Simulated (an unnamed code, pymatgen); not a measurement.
# Cd3Cu: diffraction from a script

Wanted: positions, intensities and indices of the lines of Cd3Cu. A made-up structure: cell and coordinates come from a PBE relaxation of a made-up starting structure.

Library: pymatgen 2026.9.24; kinematic powder X-ray diffraction, neutral independent atoms without anomalous dispersion, Lorentz-polarisation factor of an unpolarised beam without monochromator.

## Run 1: X-rays of λ = 0.3542 Å

File run.py:

```python
from pymatgen.analysis.diffraction.xrd import XRDCalculator
from pymatgen.core import Lattice, Structure

s = Structure.from_spacegroup(
    "I4/mmm", Lattice.tetragonal(4.27344, 8.40832),
    ["Cd", "Cd", "Cu"],
    [[0.5, 0.5, 0],
     [0.5, 0, 0.25],
     [0, 0, 0]], tol=1e-3)
print(s.composition.formula, "|", len(s), "sites | density %.3f g/cm^3" % s.density)
calc = XRDCalculator(wavelength=0.3542)
pat = calc.get_pattern(s, two_theta_range=(1, 19))
rows = sorted(zip(pat.y, pat.x, pat.d_hkls, pat.hkls), key=lambda r: -r[0])[:25]
print("the strongest lines\n     I   2theta       d  hkl")
for i, tt, d, hkls in rows:
    print("%6.1f %8.3f %7.4f  " % (i, tt, d) + " ".join("(" + " ".join(map(str, h["hkl"])) + ")x%d" % h["multiplicity"] for h in hkls))
```

```console
$ python run.py
```

```text
Cd6 Cu2 | 8 sites | density 8.668 g/cm^3
the strongest lines
     I   2theta       d  hkl
 100.0    8.278  2.4537  (1 1 2)x8
  34.4    9.509  2.1367  (2 0 0)x4
  29.8   15.824  1.2865  (3 1 2)x16
  24.1   13.575  1.4985  (2 0 4)x8
  16.4    9.666  2.1021  (0 0 4)x2
  14.3   16.015  1.2713  (1 1 6)x8
  12.8   16.600  1.2269  (2 2 4)x8
  12.4   13.463  1.5109  (2 2 0)x4
   3.6    5.329  3.8096  (1 0 1)x8
   1.1   10.906  1.8636  (2 1 1)x16
   1.1    4.829  4.2042  (0 0 2)x2
   1.1    8.667  2.3437  (1 0 3)x8
   1.0    6.720  3.0218  (1 1 0)x4
   0.7   12.880  1.5790  (2 1 3)x16
   0.6   10.670  1.9048  (2 0 2)x8
   0.5   11.781  1.7256  (1 1 4)x8
   0.4   16.128  1.2625  (2 1 5)x16
   0.4   12.997  1.5649  (1 0 5)x8
   0.3   17.358  1.1736  (3 2 1)x16
   0.3   17.926  1.1367  (3 1 4)x16
   0.3   14.310  1.4219  (2 2 2)x8
   0.3   14.488  1.4045  (3 0 1)x8
   0.3   18.673  1.0916  (3 2 3)x16
   0.2   15.061  1.3514  (3 1 0)x8
   0.2   16.033  1.2699  (3 0 3)x8
```

Run time: 1.6 s on 4 threads of Intel(R) Xeon(R) Platinum 8259CL CPU @ 2.50GHz (Skylake/Cascade Lake) (shared host), peak memory 0.19 GiB.

25 lines are printed; the strongest is 112 at 8.28° (d = 2.454 Å).

## Run 2: X-rays of λ = 0.3542 Å, another structure (Cd3Cu, Pm-3m)

Changes to run.py:

```diff
@@ -5,2 +5,2 @@
-    "I4/mmm", Lattice.tetragonal(4.27344, 8.40832),
-    ["Cd", "Cd", "Cu"],
+    "Pm-3m", Lattice.cubic(4.26152),
+    ["Cd", "Cu"],
@@ -8 +7,0 @@
-     [0.5, 0, 0.25],
```

```console
$ python run.py
```

```text
Cd3 Cu1 | 4 sites | density 8.599 g/cm^3
the strongest lines
     I   2theta       d  hkl
 100.0    8.255  2.4604  (1 1 1)x8
  50.8    9.535  2.1308  (2 0 0)x6
  44.1   15.845  1.2849  (3 1 1)x24
  36.6   13.501  1.5067  (2 2 0)x12
  12.8   16.554  1.2302  (2 2 2)x8
   3.5    4.764  4.2615  (1 0 0)x6
   3.0    6.739  3.0133  (1 1 0)x12
   1.8   10.664  1.9058  (2 1 0)x24
   1.4   11.685  1.7398  (2 1 1)x24
   1.0   14.324  1.4205  (3 0 0)x6 (2 2 1)x24
   0.9   17.891  1.1389  (3 2 1)x48
   0.7   15.103  1.3476  (3 1 0)x24
   0.5   17.235  1.1819  (3 2 0)x24
```

It took 1.7 s on 4 threads of Intel(R) Xeon(R) Platinum 8259CL CPU @ 2.50GHz (Skylake/Cascade Lake) (shared host), peak memory 0.19 GiB.

13 lines are printed; the strongest is 111 at 8.26° (d = 2.460 Å).

## Run 3: X-rays of λ = 0.3542 Å, another structure (Cd3Cu, Fm-3m)

Contents of sample.cif:

```cif
data_sample
_cell_length_a 6.73506
_cell_length_b 6.73506
_cell_length_c 6.73506
_cell_angle_alpha 90.0000
_cell_angle_beta 90.0000
_cell_angle_gamma 90.0000
_space_group_name_H-M_alt 'P 1'
_space_group_IT_number 1
loop_
_space_group_symop_operation_xyz
  'x,y,z'
loop_
_atom_site_label
_atom_site_type_symbol
_atom_site_fract_x
_atom_site_fract_y
_atom_site_fract_z
_atom_site_occupancy
  Cd1 Cd 0.500000 0.000000 0.000000 1
  Cd2 Cd 0.250000 0.250000 0.750000 1
  Cd3 Cd 0.250000 0.750000 0.750000 1
  Cd4 Cd 0.500000 0.500000 0.500000 1
  Cd5 Cd 0.250000 0.750000 0.250000 1
  Cd6 Cd 0.250000 0.250000 0.250000 1
  Cd7 Cd 0.000000 0.000000 0.500000 1
  Cd8 Cd 0.750000 0.250000 0.250000 1
  Cd9 Cd 0.750000 0.750000 0.250000 1
  Cd10 Cd 0.000000 0.500000 0.000000 1
  Cd11 Cd 0.750000 0.750000 0.750000 1
  Cd12 Cd 0.750000 0.250000 0.750000 1
  Cu1 Cu 0.000000 0.000000 0.000000 1
  Cu2 Cu 0.000000 0.500000 0.500000 1
  Cu3 Cu 0.500000 0.000000 0.500000 1
  Cu4 Cu 0.500000 0.500000 0.000000 1
```

Changes to run.py:

```diff
@@ -2 +2 @@
-from pymatgen.core import Lattice, Structure
+from pymatgen.core import Structure
@@ -4,5 +4 @@
-s = Structure.from_spacegroup(
-    "Pm-3m", Lattice.cubic(4.26152),
-    ["Cd", "Cu"],
-    [[0.5, 0.5, 0],
-     [0, 0, 0]], tol=1e-3)
+s = Structure.from_file("sample.cif")
```

```console
$ python run.py
```

```text
Cd12 Cu4 | 16 sites | density 8.713 g/cm^3
the strongest lines
     I   2theta       d  hkl
 100.0    8.531  2.3812  (2 2 0)x12
  39.9   14.803  1.3748  (4 2 2)x24
  18.7   12.075  1.6838  (4 0 0)x6
  12.5   17.109  1.1906  (4 4 0)x12
   2.7    5.221  3.8885  (1 1 1)x8
   1.6   10.006  2.0307  (3 1 1)x24
   1.4    6.029  3.3675  (2 0 0)x6
   0.7   13.163  1.5451  (3 3 1)x24
   0.7   13.507  1.5060  (4 2 0)x24
   0.6   17.899  1.1384  (5 3 1)x48
   0.6   15.706  1.2962  (5 1 1)x24 (3 3 3)x8
   0.5   10.453  1.9442  (2 2 2)x8
   0.4   18.155  1.1225  (4 4 2)x24 (6 0 0)x6
```

Run time: 1.8 s on 4 threads of Intel(R) Xeon(R) Platinum 8259CL CPU @ 2.50GHz (Skylake/Cascade Lake), with other jobs on the host, peak memory 0.19 GiB.

13 lines are printed; the strongest is 220 at 8.53° (d = 2.381 Å).

**Reading.** The cell of run 1 is tetragonal, I4/mmm. All indices obey h+k+l=2n, so the lattice is body-centred (I). The space group sets no further condition on zones or rows. Absences alone leave I4, I-4, I4/m, I422, I4mm, I-4m2, I-42m and I4/mmm; intensities must choose among them.

[Logs are printed without paths, hosts, clocks, repeated set-up lines and the standing remarks that a program may print on its own settings, such as how far it seeks lower states.]

[A formula made up here can match a known compound.]
